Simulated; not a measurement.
# Changing one interface of Pb/SnS2/Pb, part 5 of 7

The clean Pb/SnS2/Pb junction against two with a changed interface. Both electrodes are Pb fcc(111); the barrier is SnS2 1T layers (two layers in the relaxed core). In the first transport cell, after relaxation, the nearest pair of electrode and barrier is Pb–S at 3.54 Å, at a slant, too long for a bond, at the lower face and Pb–S at 3.54 Å, at a slant, too long for a bond, at the upper one. A gap without bonds adds to the barrier. Added layers are forced onto the same net, whatever their own spacing. All share a net of side 3.68 Å, which strains the lower electrode by +3.5 % and the barrier by +0.0 %, against typed lattice constants near PBE's. The first steps treat the bulk electrodes alone.

PBE+D3(BJ) DFT, plane waves, PAW files (the session's first sound run).

So far, transmission at the Fermi level (a spin, zone mean): step 4 (the open system: T(E), inserted clean, atomic planes in the barrier 6) 0.143; step 5 (conductance on a fine mesh, inserted clean, atomic planes in the barrier 6) 0.109.

## 7. Transmission over a wide range of energy, inserted 1 monolayer of Cu at the left face, gap between the electrodes 15.62 Å

This step: PBE DFT, plane waves, PAW files; ballistic transmission by layer matching between semi-infinite leads.

System of this step: Pb/1 monolayer of Cu/SnS2/Pb. The cell holds 23 atoms: 16 Pb, 1 Cu, 4 S and 2 Sn. Its edges and angles: a = 3.680 Å, b = 3.680 Å, c = 68.122 Å, α = 90.0°, β = 90.0°, γ = 120.0°. Regions: left electrode, 8 atoms (8 Pb); barrier, 7 atoms (1 Cu, 4 S and 2 Sn); right electrode, 8 atoms (8 Pb). Vacuum lies along c.

A wide window again for the changed junction, to set beside the clean one.

Contents of input.yaml:

```yaml
crystal:
  lattice:
    - [3.68, 0.0, 0.0]
    - [-1.84, 3.1869734859, 0.0]
    - [0.0, 0.0, 68.1223956814]
  atoms:
    - { symbol: Pb, position: [0.66666667, 0.33333333, 0.1027562218] }
    - { symbol: Pb, position: [0.0, 0.0, 0.1430618591] }
    - { symbol: Pb, position: [0.33333333, 0.66666667, 0.1833674965] }
    - { symbol: Pb, position: [0.66666667, 0.33333333, 0.2236731338] }
    - { symbol: Pb, position: [0.0, 0.0, 0.2639787711] }
    - { symbol: Pb, position: [0.33333333, 0.66666667, 0.3042844085] }
    - { symbol: Pb, position: [0.66666667, 0.33333333, 0.3445900458] }
    - { symbol: Pb, position: [0.0, 0.0, 0.3840235212] }
    - { symbol: Cu, position: [0.33333333, 0.66666667, 0.4095559183] }
    - { symbol: S, position: [0.33333333, 0.66666667, 0.441318644] }
    - { symbol: Sn, position: [0.0, 0.0, 0.4642011061] }
    - { symbol: S, position: [0.66666667, 0.33333333, 0.4855496338] }
    - { symbol: S, position: [0.33333333, 0.66666667, 0.5275889422] }
    - { symbol: Sn, position: [0.0, 0.0, 0.5491820344] }
    - { symbol: S, position: [0.66666667, 0.33333333, 0.5718159037] }
    - { symbol: Pb, position: [0.0, 0.0, 0.613281503] }
    - { symbol: Pb, position: [0.33333333, 0.66666667, 0.6554099542] }
    - { symbol: Pb, position: [0.66666667, 0.33333333, 0.6957155915] }
    - { symbol: Pb, position: [0.0, 0.0, 0.7360212289] }
    - { symbol: Pb, position: [0.33333333, 0.66666667, 0.7763268662] }
    - { symbol: Pb, position: [0.66666667, 0.33333333, 0.8166325035] }
    - { symbol: Pb, position: [0.0, 0.0, 0.8569381409] }
    - { symbol: Pb, position: [0.33333333, 0.66666667, 0.8972437782] }
kpoints:
  mp_grid: { grid: [8, 8, 1] }
scf:
  occupations: { method: fermi_dirac, width: 0.1 }
  max_iter: 150
hamiltonian:
  xc: pbe
output:
  transmission:
    kmesh: [12, 12]
    e_range: [-4, 2]
    de: 0.1
    leads: [[3, 4], [19, 20]]
  dos: { projected: true, e_range: [-6, 5], de: 0.05 }
  write_potential: true
  write_density: true
  volumetric_format: npy
  elf: true
```

Launch:

```bash
dft run input.yaml --threads 4 --pin off --max-ram 12288MiB --backend cpu --events-out ev --progress --plain --runs-dir out
```

Numbers of over 12 decimals in the logs are rounded to 6 here.

The log of the run:

```text
[...]
Crystal: 23 atoms, lattice volume = 798.944 Å³
Basis set: ecut = 420 eV, 15587 PW (Γ)
Bands: 177, of which v1, the nominal top of the filled ones, is band 148 counted from 1 (147 counted from 0)
Symmetry: 6 space group operations
[...]
k-points: 10 of 64 (time reversal used)
[...]
SCF iter   1: F=—  HF=-212785.485017 eV  |F-HF|=—  |Δ(HF+E_count)|=         —  Δρ=1.99e-3  dr2=6.87e0  ethr=1.77e-3  ⟨swp⟩=7.9  Hψ=7319  notcnv=0  defer=7
[...]
SCF iter   8: F=-212785.457483 eV  HF=-212785.457483 eV  |F-HF|=1.25e-8  |Δ(HF+E_count)|=   2.01e-8  Δρ=1.22e-6  dr2=2.25e-8  ethr=3.39e-11  ⟨swp⟩=10.5  Hψ=6865  notcnv=0
SCF 1 converged in 8 iterations: F = -212785.457483 eV  dr2 = 2.25e-8
[...]
transmission: 117 of 1159 steps passed
transmission: 235 of 1159 steps passed
[...]
transmission: 1159 of 1159 steps passed
[...]
SCF converged after 8 iterations
Free energy (F): -212785.457483 eV
[...]
Internal energy: -212785.097685 eV  (E = F + TS)
E sigma→0 (E₀):  -212785.277584 eV
Entropy (-TS):   -0.359798 eV (-15.643 meV/atom)
Fermi energy:    7.523272 eV
[...]
--- Band table (eV; the first three rows and the last of 10) ---
  k-point 0: bands = [... 144 lower, 9.7459, 10.4191, 10.7374, 11.0935, 11.0935, 11.2152, 11.3122, 11.3122, ... 25 higher]
  k-point 1: bands = [... 144 lower, 9.8788, 9.8872, 10.0743, 10.1036, 10.1867, 10.2331, 10.4111, 10.5349, ... 25 higher]
  k-point 2: bands = [... 144 lower, 7.8323, 7.9938, 8.1428, 8.2517, 8.3576, 8.4579, 8.6212, 8.9771, ... 25 higher]
  k-point 9: bands = [... 144 lower, 5.8074, 5.8192, 6.0143, 6.5020, 6.5244, 6.5259, 6.6430, 6.6859, ... 25 higher]
--- Transmission ---
  basis      : 109 plane waves across, 61 finite elements along
  points     : 19, standing for a mesh of 12 x 12
[...]
channels       : 1.381944e0 a spin
[...]
slowest decay  : 0.0916 /Å at (0.5000, 0.0000)
[...]
channels       : 1.381944e0 a spin
[...]
slowest decay  : 0.0940 /Å at (0.5000, 0.0000)
  junction   : crystal 0 to crystal 1, 15.91 to 50.81 Å
    transmission   : 1.149850e-1 a spin
[...]
```

Run time: 2.3 min. Hardware: 4 threads of Arm Neoverse V2, shared host; peak memory 3.6 GiB.

Numbers from this step:

| Quantity | Value |
| --- | --- |
| free energy | -212785.4575 eV |
| Fermi energy | 7.523 eV |
| transmission at the Fermi level (a spin, zone mean) | 0.1150 |
| channels of the lower lead | 1.382 |
| channels of the upper lead | 1.382 |
| potential step in the lower lead | 30.7 meV |
| potential step in the upper lead | 32 meV |

One spin. Table of transmission, zone mean by energy, zero at the Fermi level:

energy (eV), transmission, zone mean and a bar:
```
    -4.00      0.003 
    -3.80      0.003 
    -3.70      0.003 
    -3.50      0.007 
    -3.40      0.014 #
    -3.20      0.049 #####
    -3.00      0.040 ####
    -2.90      0.057 ######
    -2.80      0.258 ###########################
    -2.70      0.135 ##############
    -2.50      0.273 ############################
    -2.40      0.195 ####################
    -2.20      0.288 ##############################
    -2.10      0.289 ##############################
    -1.90      0.134 ##############
    -1.70      0.023 ##
    -1.60      0.029 ###
    -1.40      0.011 #
    -1.20      0.008 #
    -1.10      0.008 #
    -0.90      0.007 
    -0.80      0.007 
    -0.60      0.007 
    -0.40      0.009 #
    -0.30      0.012 #
    -0.10      0.089 #########
     0.00      0.115 ############
     0.10      0.113 ############
     0.20      0.175 ##################
     0.40      0.286 ##############################
     0.50      0.287 ##############################
     0.70      0.252 ##########################
     0.90      0.203 #####################
     1.00      0.181 ###################
     1.20      0.059 ######
     1.40      0.018 ##
     1.50      0.014 #
     1.70      0.012 #
     1.80      0.011 #
     2.00      0.012 #
```

One spin. The open channels, zone mean by energy, zero at the Fermi level:

```
energy (eV)  lower lead  upper lead
      -4.00      0.0208      0.0208
      -3.80       0.104       0.104
      -3.60       0.236       0.236
      -3.40       0.236       0.236
      -3.20       0.403       0.403
      -3.00       0.590       0.590
      -2.80       0.799       0.799
      -2.60        1.05        1.01
      -2.30        1.55        1.55
      -2.10        1.63        1.63
      -1.90        1.67        1.59
      -1.70        1.38        1.38
      -1.50       0.882       0.882
      -1.30        1.01       0.924
      -1.10        1.17        1.17
      -0.90        1.17        1.09
      -0.70        1.30        1.30
      -0.50        1.34        1.34
      -0.30        1.30        1.30
      -0.10        1.38        1.38
       0.00        1.38        1.38
       0.10        1.38        1.38
       0.30        1.38        1.34
       0.60        1.55        1.55
       0.80        1.76        1.67
       1.00        1.76        1.67
       1.20        1.72        1.63
       1.40        1.90        1.86
       1.60        1.94        1.94
       1.80        2.19        2.19
       2.00        2.03        2.03
```

Transmission over k1 and k2. At 0.0000 eV from the Fermi level; zeros and values more than six decades under the largest are shown at that floor.

log10 of the mean of each cell; the least values stand at a floor. Values, 12 rows by 12 columns:
```
-0.3 -0.1 -2.1 -3.2 -3.2 -2.1 -0.1 -0.3 -1.7 -1.3 -1.3 -1.7
-3.3 -2.1 -0.4 -1.7 -2.9 -1.7 -0.4 -2.1 -3.3 -1.3 -1.5 -1.3
-3.4 -3.2 -1.7 -2.1 -4.6 -4.6 -2.1 -1.7 -3.2 -3.4 -1.3 -1.3
-3.3 -3.2 -2.9 -4.6 -2.3 -2.0 -2.3 -4.6 -2.9 -3.2 -3.3 -1.7
-0.3 -2.1 -1.7 -4.6 -2.0 -1.0 -1.0 -2.0 -4.6 -1.7 -2.1 -0.3
-6.1 -0.1 -0.4 -2.1 -2.3 -1.0 -0.2 -1.0 -2.3 -2.1 -0.4 -0.1
-0.3 -0.3 -2.1 -1.7 -4.6 -2.0 -1.0 -1.0 -2.0 -4.6 -1.7 -2.1
-3.3 -1.7 -3.3 -3.2 -2.9 -4.6 -2.3 -2.0 -2.3 -4.6 -2.9 -3.2
-3.4 -1.3 -1.3 -3.4 -3.2 -1.7 -2.1 -4.6 -4.6 -2.1 -1.7 -3.2
-3.3 -1.3 -1.5 -1.3 -3.3 -2.1 -0.4 -1.7 -2.9 -1.7 -0.4 -2.1
-0.3 -1.7 -1.3 -1.3 -1.7 -0.3 -0.1 -2.1 -3.2 -3.2 -2.1 -0.1
-6.1 -0.3 -3.3 -3.4 -3.3 -0.3 -6.1 -0.3 -3.3 -3.4 -3.3 -0.3
```
Columns: k1 (b1) from -0.5 to 0.417; rows upwards: k2 (b2) from -0.5 to 0.417.

Open channels of the lower lead over k1 and k2. At 0.0000 eV from the Fermi level.

Ten even steps from '0' (0.00) to '9' (3.00):
```
333333339669
336666633696
336633663366
336333336339
336333333633
036633333663
333633333363
393363333363
366336633663
369633666663
396693333333
033333033333
```
Columns: k1 (b1) from -0.5 to 0.417; rows upwards: k2 (b2) from -0.5 to 0.417.

Projected DOS an atom over height of the atomic layer and energy from the Fermi level. Layers: Pb Pb Pb Pb Pb Pb Pb Pb Cu S Sn S S Sn S Pb Pb Pb Pb Pb Pb Pb Pb; projections on atoms miss part of the total, and the computed bands can run out at the top of the range; a column is the mean of 2 neighbouring layers, the last of those left over.

Ten even steps from '_' (0.00 states/eV) to '@' (4.15 states/eV), each cell a mean:
```
________________________
________________________
........__....__........
........__..............
........______..........
::......______........::
........______........::
........______..........
........______..........
........__..__..........
........________........
..__....________........
........________........
::......::__..........::
..::::..++..::::..::::..
__......@@............__
______..++::....________
________::......________
________........________
________....____________
________......__________
________________________
```
Columns: height of the atomic layer (Å) from 8.37 to 61.1 (not evenly spaced); rows upwards: energy from the Fermi level (eV) from -6 to 5.

Valence density in the ca plane at fractional y = 0.667, with atoms of Pb and Cu and S within 0.2 Å of it. It is the smooth field of the valence electrons, not physical close to the nuclei.

Ten steps, logarithmic in the rise over the least value, from '0' (0 e/Å³) to '9' (48 e/Å³), each cell a mean:
```
01110000111000000000000011111000000000001111
01110000111000000000000011111100000000001111
01100000111000000000000001111000000000000011
00000000000000000001110000000000000111100000
00000000000013421112221000000000001222100000
00000000000037862122221100000000012222210000
00000000000148973122122100000000012212210000
00000000000026752122221000000000002222210000
00000000000012320011221000000000001122100000
00000000000000000000110000000000000011000000
```
Columns run along c (16.0 Å, from fractional 0.34 to 0.57 of the cell), rows up along a (3.7 Å). Atoms in or near the plane, at fractional coordinates: Cu at (0.41, 0.33), S at (0.44, 0.33), S at (0.53, 0.33).

Electrostatic potential energy in the ca plane at fractional y = 0.667, with atoms of Pb and Cu and S within 0.2 Å of it. With pseudopotentials it is smooth inside the atoms' cores, unlike the true potential.

Ten even steps from '0' (-34 eV) to '9' (12 eV), each cell a mean:
```
99999999998777899887788999999999887778889999
99999999998766889876678999999999876678889999
99998899998777899887788999999999887788889999
99876678999888899988888888999888888889999999
98730026899999999999998533688534688999999999
98401103899999999999996100276111389999999999
98303302799999999999995000165121179999999999
98501104899999999999997100376211389999999999
99741137899999999999998644788645788899999999
99887788999888899988888888999988888888999999
```
Columns run along c (16.0 Å, from fractional 0.28 to 0.51 of the cell; values clipped at the 3rd and 97th percentile), rows up along a (3.7 Å). Atoms in or near the plane, at fractional coordinates: Pb at (0.30, 0.33), Cu at (0.41, 0.33), S at (0.44, 0.33).

ELF in the ca plane at fractional y = 0.667, with atoms of Pb and Cu and S within 0.2 Å of it. It is the smooth field of the valence electrons, not physical close to the nuclei.

Values, 6 rows by 16 columns, each cell a mean:
```
0.37 0.32 0.30 0.36 0.28 0.13 0.09 0.19 0.24 0.43 0.75 0.34 0.08 0.22 0.24 0.49
0.35 0.31 0.29 0.34 0.28 0.14 0.18 0.36 0.26 0.40 0.69 0.28 0.20 0.37 0.25 0.45
0.27 0.22 0.18 0.28 0.23 0.19 0.53 0.80 0.44 0.20 0.29 0.11 0.71 0.79 0.40 0.20
0.20 0.13 0.09 0.25 0.27 0.50 0.60 0.38 0.54 0.05 0.04 0.17 0.84 0.41 0.50 0.04
0.21 0.15 0.11 0.25 0.24 0.37 0.60 0.57 0.53 0.07 0.06 0.14 0.84 0.58 0.49 0.06
0.30 0.25 0.22 0.30 0.25 0.17 0.45 0.75 0.37 0.27 0.44 0.13 0.57 0.73 0.34 0.29
```
Columns run along c (16.0 Å, from fractional 0.34 to 0.57 of the cell), rows up along a (3.7 Å). Atoms in or near the plane, at fractional coordinates: Cu at (0.41, 0.33), S at (0.44, 0.33), S at (0.53, 0.33).

At the Fermi level the transmission is 0.11, as a zone mean for one spin on this coarse mesh. In the worse lead the potential repeats within 32 meV, which the program flags as too much for a lead, so G carries that doubt.

## 8. Conductance, inserted 1 monolayer of Cu at the left face, gap between the electrodes 15.62 Å

The conductance of the changed junction, on the mesh and energies of the first conductance run.

Changes to input.yaml since step 7:

```diff
@@ -38,10 +38,5 @@
   transmission:
-    kmesh: [12, 12]
-    e_range: [-4, 2]
-    de: 0.1
+    kmesh: [24, 24]
+    e_range: [-0.26, 0.27]
+    de: 0.0375
     leads: [[3, 4], [19, 20]]
-  dos: { projected: true, e_range: [-6, 5], de: 0.05 }
-  write_potential: true
-  write_density: true
-  volumetric_format: npy
-  elf: true
```

The log of the run:

```text
[...]
Crystal: 23 atoms, lattice volume = 798.944 Å³
Basis set: ecut = 420 eV, 15587 PW (Γ)
Bands: 177, of which v1, the nominal top of the filled ones, is band 148 counted from 1 (147 counted from 0)
Symmetry: 6 space group operations
[...]
k-points: 10 of 64 (time reversal used)
[...]
SCF iter   1: F=—  HF=-212785.485017 eV  |F-HF|=—  |Δ(HF+E_count)|=         —  Δρ=1.99e-3  dr2=6.87e0  ethr=1.77e-3  ⟨swp⟩=7.9  Hψ=7319  notcnv=0  defer=7
[...]
SCF iter   8: F=-212785.457483 eV  HF=-212785.457483 eV  |F-HF|=1.25e-8  |Δ(HF+E_count)|=   2.01e-8  Δρ=1.22e-6  dr2=2.25e-8  ethr=3.39e-11  ⟨swp⟩=10.5  Hψ=6865  notcnv=0
SCF 1 converged in 8 iterations: F = -212785.457483 eV  dr2 = 2.25e-8
[...]
transmission: 314 of 3111 steps passed
transmission: 628 of 3111 steps passed
[...]
transmission: 3111 of 3111 steps passed
SCF converged after 8 iterations
Free energy (F): -212785.457483 eV
[...]
Internal energy: -212785.097685 eV  (E = F + TS)
E sigma→0 (E₀):  -212785.277584 eV
Entropy (-TS):   -0.359798 eV (-15.643 meV/atom)
Fermi energy:    7.523272 eV
[...]
--- Band table (eV; the first three rows and the last of 10) ---
  k-point 0: bands = [... 144 lower, 9.7459, 10.4191, 10.7374, 11.0935, 11.0935, 11.2152, 11.3122, 11.3122, ... 25 higher]
  k-point 1: bands = [... 144 lower, 9.8788, 9.8872, 10.0743, 10.1036, 10.1867, 10.2331, 10.4111, 10.5349, ... 25 higher]
  k-point 2: bands = [... 144 lower, 7.8323, 7.9938, 8.1428, 8.2517, 8.3576, 8.4579, 8.6212, 8.9771, ... 25 higher]
  k-point 9: bands = [... 144 lower, 5.8074, 5.8192, 6.0143, 6.5020, 6.5244, 6.5259, 6.6430, 6.6859, ... 25 higher]
--- Transmission ---
  basis      : 109 plane waves across, 51 finite elements along
  points     : 61, standing for a mesh of 24 x 24
[...]
filled         : 36.4 meV over the level at which it is neutral
    channels       : 1.366319e0 a spin
[...]
slowest decay  : 0.0464 /Å at (0.4583, 0.0417)
[...]
filled         : 19.9 meV over the level at which it is neutral
    channels       : 1.366319e0 a spin
[...]
slowest decay  : 0.0519 /Å at (0.4583, 0.0417)
  junction   : crystal 0 to crystal 1, 15.91 to 50.81 Å
    transmission   : 1.040981e-1 a spin
[...]
resistance     : 1.3520e-2 Ω µm² beyond half of each lead's own
```

Wall time 2.5 min (4 threads); peak memory 3.3 GiB.

Numbers from this step:

```
transmission at the Fermi level (a spin, zone mean) : 0.1041
channels of the lower lead                          : 1.366
channels of the upper lead                          : 1.366
ballistic conductance of the lower lead             : 9.00e14 S/m²
junction conductance                                : 6.84e13 S/m²
error estimates by source, in the log's order       : 0.5, 0.1, 19.5, 41.9, 11.8 %
resistance-area product beyond the leads            : 0.01352 Ω um²
```

One spin. The transmission, zone mean by energy, zero at the Fermi level:

```
energy (eV)  transmission, zone mean
     -0.260                   0.0166
     -0.223                   0.0232
     -0.185                   0.0341
     -0.147                   0.0475
     -0.110                   0.0608
     -0.072                   0.0790
     -0.035                   0.0938
      0.003                    0.104
      0.040                    0.114
      0.077                    0.131
      0.115                    0.153
      0.152                    0.175
      0.190                    0.193
      0.228                    0.204
      0.265                    0.229
```

One spin. The open channels, zone mean by energy, zero at the Fermi level:

```
energy (eV)  lower lead  upper lead
     -0.260        1.42        1.38
     -0.223        1.45        1.45
     -0.185        1.47        1.47
     -0.147        1.45        1.43
     -0.110        1.43        1.41
     -0.072        1.39        1.39
     -0.035        1.37        1.39
      0.003        1.37        1.37
      0.040        1.34        1.34
      0.077        1.36        1.36
      0.115        1.40        1.38
      0.152        1.44        1.44
      0.190        1.44        1.44
      0.228        1.45        1.44
      0.265        1.43        1.43
```

Transmission over k1 and k2. At 0.0025 eV from the Fermi level; zeros and values more than six decades under the largest are shown at that floor.

log10 of the mean of each cell; the least values stand at a floor. Values, 12 rows by 16 columns:
```
-0.5 -0.2 -0.4 -2.7 -3.5 -3.4 -1.1 -0.3 -0.4 -0.6 -0.9 -1.5 -1.2 -1.3 -1.4 -1.1
-1.0 -0.5 -0.3 -0.8 -2.0 -2.6 -1.8 -0.8 -0.2 -0.5 -1.7 -1.6 -1.5 -1.5 -1.6 -1.5
-3.6 -3.0 -1.4 -1.2 -1.9 -3.2 -3.2 -2.0 -1.2 -1.3 -2.5 -3.6 -1.4 -1.3 -1.5 -1.2
-3.6 -3.5 -2.6 -2.7 -3.5 -2.7 -2.3 -2.3 -2.7 -2.9 -2.7 -2.8 -3.5 -1.8 -1.7 -1.6
-0.6 -1.1 -1.7 -2.3 -3.2 -2.2 -1.3 -1.0 -1.3 -1.9 -3.1 -2.6 -1.8 -2.0 -0.5 -0.8
-0.9 -0.2 -0.3 -0.9 -2.5 -2.3 -1.2 -0.5 -0.3 -0.8 -1.9 -3.0 -1.3 -0.6 -0.1 -0.6
-0.7 -0.4 -0.3 -1.0 -1.8 -3.0 -1.9 -1.1 -0.6 -0.7 -1.5 -2.4 -2.3 -1.3 -0.6 -0.3
-1.3 -1.0 -1.7 -3.0 -2.4 -2.8 -3.3 -2.4 -1.8 -1.6 -1.9 -2.5 -3.8 -2.7 -2.4 -3.1
-1.7 -1.4 -1.5 -1.4 -3.6 -3.0 -2.1 -1.9 -2.5 -3.1 -3.1 -3.4 -2.1 -1.9 -2.5 -3.6
-1.7 -1.3 -1.5 -1.4 -1.3 -2.1 -2.0 -0.8 -0.7 -1.5 -2.8 -2.6 -1.3 -0.7 -0.9 -2.7
-0.6 -1.3 -1.6 -1.3 -1.5 -1.7 -0.6 -0.2 -0.1 -0.7 -2.4 -2.9 -2.0 -0.9 -0.1 -0.2
-6.1 -0.6 -1.5 -1.6 -1.6 -1.9 -0.8 -1.0 -0.8 -0.4 -1.7 -3.6 -3.6 -3.3 -0.5 -0.6
```
Columns: k1 (b1) from -0.5 to 0.458; rows upwards: k2 (b2) from -0.5 to 0.458.

G = 6.8e13 S/m² (1/G = 0.0146 Ω µm²), 1.0 times the clean junction, a change inside the error estimates. The largest error estimate is 42 %, from the leads' potential steps. In the worse lead the potential repeats within 32 meV, which the program flags as too much for a lead, so G carries that doubt.

(Continued in part 6 of 7.)

[Logs are printed without paths, hosts, clocks, repeated set-up lines and the standing remarks that a program may print on its own settings, such as how far it seeks lower states.]

[Hosts, paths, dates, database ids (printed as entryN), source tags and the programs' standing remarks are cut or masked in the printed files.]
